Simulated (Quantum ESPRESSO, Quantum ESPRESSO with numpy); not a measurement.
# Sc2AsP (invented, CuAu-ordered zincblende type): polar coupling, polarons and model mobilities, part 2 of 2

Aim: how strongly do carriers in Sc2AsP (invented, CuAu-ordered zincblende type) couple to the lattice, and what mobility can be expected? The cell was relaxed beforehand at this level; its volume lies 26.8 % under that of the starting entry.

Quantum ESPRESSO 7.5; DFT PBEsol, scalar-relativistic, plane waves, GBRV ultrasoft pseudopotentials.

So far. Step 5 (Linear response at Γ): The three lowest modes stand at up to 15 cm⁻¹ in size, where pure translations would give zero. Step 6 (dynmat.x): The highest mode in this list at Γ, 312.8 cm⁻¹, has its largest share on P (59 % of the kinetic energy). The strongest infrared line lies at 313 cm⁻¹ (E X_5 W_3 I+R), followed by 303 (B_2 X_3 W_2 I+R) and 245 (E X_5 W_3 I+R).

## Step 8: Zone-centre modes with the field of longitudinal waves

File dynmat.in:

```
 &input
    fildyn='g.dyn',
    asr='simple',
    fileig='dynmat.eig',
    q(1)=0.0,
    q(2)=0.0,
    q(3)=1.0,
 /
```

Run with:

```sh
$ dynmat.x -in dynmat.in > dynmat.out
```

Output:

```text
[banner, memory and clock lines left out]
Program DYNMAT v.7.5

     Reading Dynamical Matrix from file g.dyn
     ...Force constants read
     ...epsilon and Z* read

     Polarizability (A^3 units)
     multiply by 0.281051 for Clausius-Mossotti correction
        64.229645    0.000000    0.000000
         0.000000   64.229645    0.000000
         0.000000    0.000000   64.842970

     IR activities are in (D/A)^2/amu units

# mode   [cm-1]    [THz]      IR
    1     -0.00   -0.0000    0.0000
    2      0.00    0.0000    0.0000
    3      0.00    0.0000    0.0000
[...]
freq (    8) =       7.355406 [THz] =     245.349936 [cm-1]
[...]
freq (    9) =       7.768876 [THz] =     259.141814 [cm-1]
[...]
freq (   10) =       9.378495 [THz] =     312.832920 [cm-1]
[...]
freq (   11) =       9.378495 [THz] =     312.832920 [cm-1]
[...]
freq (   12) =      10.796430 [THz] =     360.130143 [cm-1]
[...]
(  0.000000   0.000000     0.000000   0.000000     0.414693   0.000000   )
 (  0.000000   0.000000     0.000000   0.000000     0.414693   0.000000   )
 **************************************************************************
```

Run time: 0.46 s. Hardware: 1 thread of Arm Neoverse V2, shared host; peak memory 0.16 GiB.

## Step 9: Polaron and mobility models

The masses and dielectric data now enter closed formulas: Feynman's polaron for polar coupling, and, with the potentials and the stiffness, relaxation times for acoustic, polar and impurity scattering.

This step: DFT PBEsol, scalar-relativistic, plane waves, GBRV ultrasoft pseudopotentials (Quantum ESPRESSO with numpy post-processing).

This step gave:

* Fröhlich estimate of the gap shift: -113.7 meV, zero-point, weak-coupling estimate

Parabolic valleys; elastic rates added, polar scattering with in-scattering (Rode's ladder). Electrons at 300 K, model:

```tsv
n = N_ionised (cm^-3)	mobility (cm²/Vs)	|S| (uV/K)	conductivity (S/cm)	power factor (uW/cm K²)
1.00e15	11.5	1153	0.00184	0.00244
1.00e16	11.4	955	0.0183	0.0167
1.00e17	11.2	758	0.179	0.103
1.00e18	10.2	567	1.64	0.526
1.00e19	8.12	383	13	1.91
1.00e20	6.31	203	101	4.16
```

Parabolic valleys; elastic rates added, polar scattering with in-scattering (Rode's ladder). Holes at 300 K, model:

```tsv
n = N_ionised (cm^-3)	mobility (cm²/Vs)	|S| (uV/K)	conductivity (S/cm)	power factor (uW/cm K²)
1.00e15	2.97	1315	4.75e-4	8.23e-4
1.00e16	2.96	1117	0.00475	0.00593
1.00e17	2.94	919	0.0472	0.0399
1.00e18	2.84	724	0.456	0.239
1.00e19	2.54	534	4.07	1.16
1.00e20	2.17	344	34.8	4.12
```

Isotropic Froehlich model, one effective LO mode; binding, v, w, mass and radius near 0 K, while the mobility takes v and w at 300 K. Polarons, by row:

```tsv
carrier	Froehlich alpha	alpha hw (meV)	Feynman binding energy (meV)	v	w	model mass v²/w² (band masses)	radius (Å)	Hellwarth mobility at 300 K (cm²/Vs)
electron	1.05	45.8	46.6	3.06	2.81	1.19	15.1	12.8
hole	1.56	67.9	69.6	3.13	2.74	1.31	8.29	5.51
```

300 K, model. Table of mobility by carriers; values in cm²/Vs:

```tsv
carriers (cm^-3)	electron, mobility	hole, mobility
1.0e15	11.5	2.97
1.0e16	11.4	2.96
1.0e17	11.2	2.94
1.0e18	10.2	2.84
1.0e19	8.12	2.54
1.0e20	6.31	2.17
```

Models at n = N_ionised = 1e16 cm^-3; no intervalley or optical deformation scattering. Table of electron mobility by temperature; values in cm²/Vs:

```tsv
temperature (K)	Hellwarth polaron	acoustic	polar optical	impurity	total
100	179	130	994	5020	101
150	45.9	70.5	165	8300	45
200	24	45.8	62.4	11900	24.6
300	12.8	24.9	22.5	20100	11.4
400	9.35	16.2	13.6	29200	7.23
500	7.69	11.6	10.2	39000	5.29
700	6.03	7	7.47	60800	3.45
```

Models at n = N_ionised = 1e16 cm^-3; no intervalley or optical deformation scattering. Hole mobility against temperature; values in cm²/Vs:

```tsv
temperature (K)	Hellwarth polaron	acoustic	polar optical	impurity	total
100	76.8	22	477	4790	20
150	19.6	12	79.2	8000	9.88
200	10.3	7.8	30	11600	5.89
300	5.51	4.24	10.8	19600	2.96
400	4.05	2.76	6.52	28600	1.9
500	3.36	1.97	4.89	38400	1.38
700	2.66	1.19	3.59	60000	0.864
```

Formulas: α = (e²/4πε₀ħ)(1/ε∞ − 1/ε₀)√(m/2ħω) with the density-of-states mass of one valley; Feynman's variational v and w at temperature (Ōsaka), with Hellwarth's mobility on the conductivity mass; acoustic rate ∝ D² kT g(E)/C; Brooks–Herring impurities; elastic rates added at each energy, and the polar term solved with its in-scattering on Rode's ladder of energies E ± ħω; hydrogenic level 13.6 eV · m/ε₀² on the conductivity mass.

The models took:

| Quantity | Value |
| --- | --- |
| masses from | DFT PBEsol, scalar-relativistic, plane waves, GBRV ultrasoft pseudopotentials  |
| coupling from | DFT PBEsol, scalar-relativistic, plane waves, GBRV ultrasoft pseudopotentials  |
| ε∞ | 8.674  |
| ε static | 13.08  |
| LO energy | 43.58 meV, effective (Hellwarth-Biaggio B) |
| longitudinal modulus | 71.6 GPa |
| potential reference | deepest semicore band  |
| electron DOS mass | 2.34 m_e, one valley and band |
| electron conductivity mass | 2.32 m_e |
| electron valleys or bands | 1  |
| electron deformation potential | 4.6 eV (0.5 at least) |
| hole DOS mass | 5.15 m_e, one valley and band |
| hole conductivity mass | 3.26 m_e |
| hole valleys or bands | 2  |
| hole deformation potential | 5.21 eV (0.5 at least) |

## Step 10: Results

| Item | Value |
| --- | --- |
| electron polaron | α = 1.05, binding 46.6 meV, Hellwarth mobility (polar modes) 12.8 cm²/Vs at 300 K |
| hole polaron | α = 1.56, binding 69.6 meV, Hellwarth mobility (polar modes) 5.51 cm²/Vs at 300 K |
| electron mobility, model, 300 K, 1e17 cm⁻³ | 11.2 cm²/Vs |
| hole mobility, model, 300 K, 1e17 cm⁻³ | 2.94 cm²/Vs |
| Fröhlich estimate of the gap shift | -113.7 meV, zero-point, weak-coupling estimate |

Both carriers couple with intermediate strength, and form large polarons of raised mass. The continuum model cannot tell whether a carrier traps itself on a few atoms, as holes do in many halides and oxides. Two models stand side by side: the polaron model dresses the carrier and counts polar modes alone, while the relaxation-time model keeps the bare mass and adds acoustic and impurity scattering, so their mobilities need not agree. Hellwarth's formula also reads low where kT is well under the phonon energy, by about 3kT/2ħω. For electrons at 300 K and 1e16 cm⁻³ the polar optical scattering limits the model's mobility. For holes at 300 K and 1e16 cm⁻³ the acoustic scattering limits the model's mobility. The pressure coefficient in the table follows from the strain along each axis, since pressure strains this cell unevenly. These are closed-form models on parabolic, isotropic bands, good for trends. They leave out intervalley, optical deformation and piezoelectric scattering, so where polar coupling is weak the mobilities can be several times too high, for holes up to ten times. Semilocal functionals usually give gaps that are too small, and light masses that are too light along with them. Spin–orbit coupling is left out, which can shift and split bands of the heavier elements. The structure was built on a prototype and is not known to exist; its stability against other structures was not tested. Below cubic symmetry pressure strains the axes unequally, so the pressure coefficient is built from the potentials along the axes and differs from −a/B.

[Launcher and loader lines and one remark on files are left out of these logs.]

[Logs are printed without paths, hosts, clocks, repeated set-up lines and the standing remarks that a program may print on its own settings, such as how far it seeks lower states.]

[Hosts, paths, dates, database ids (printed as entryN), source tags and the programs' standing remarks are cut or masked in the printed files.]
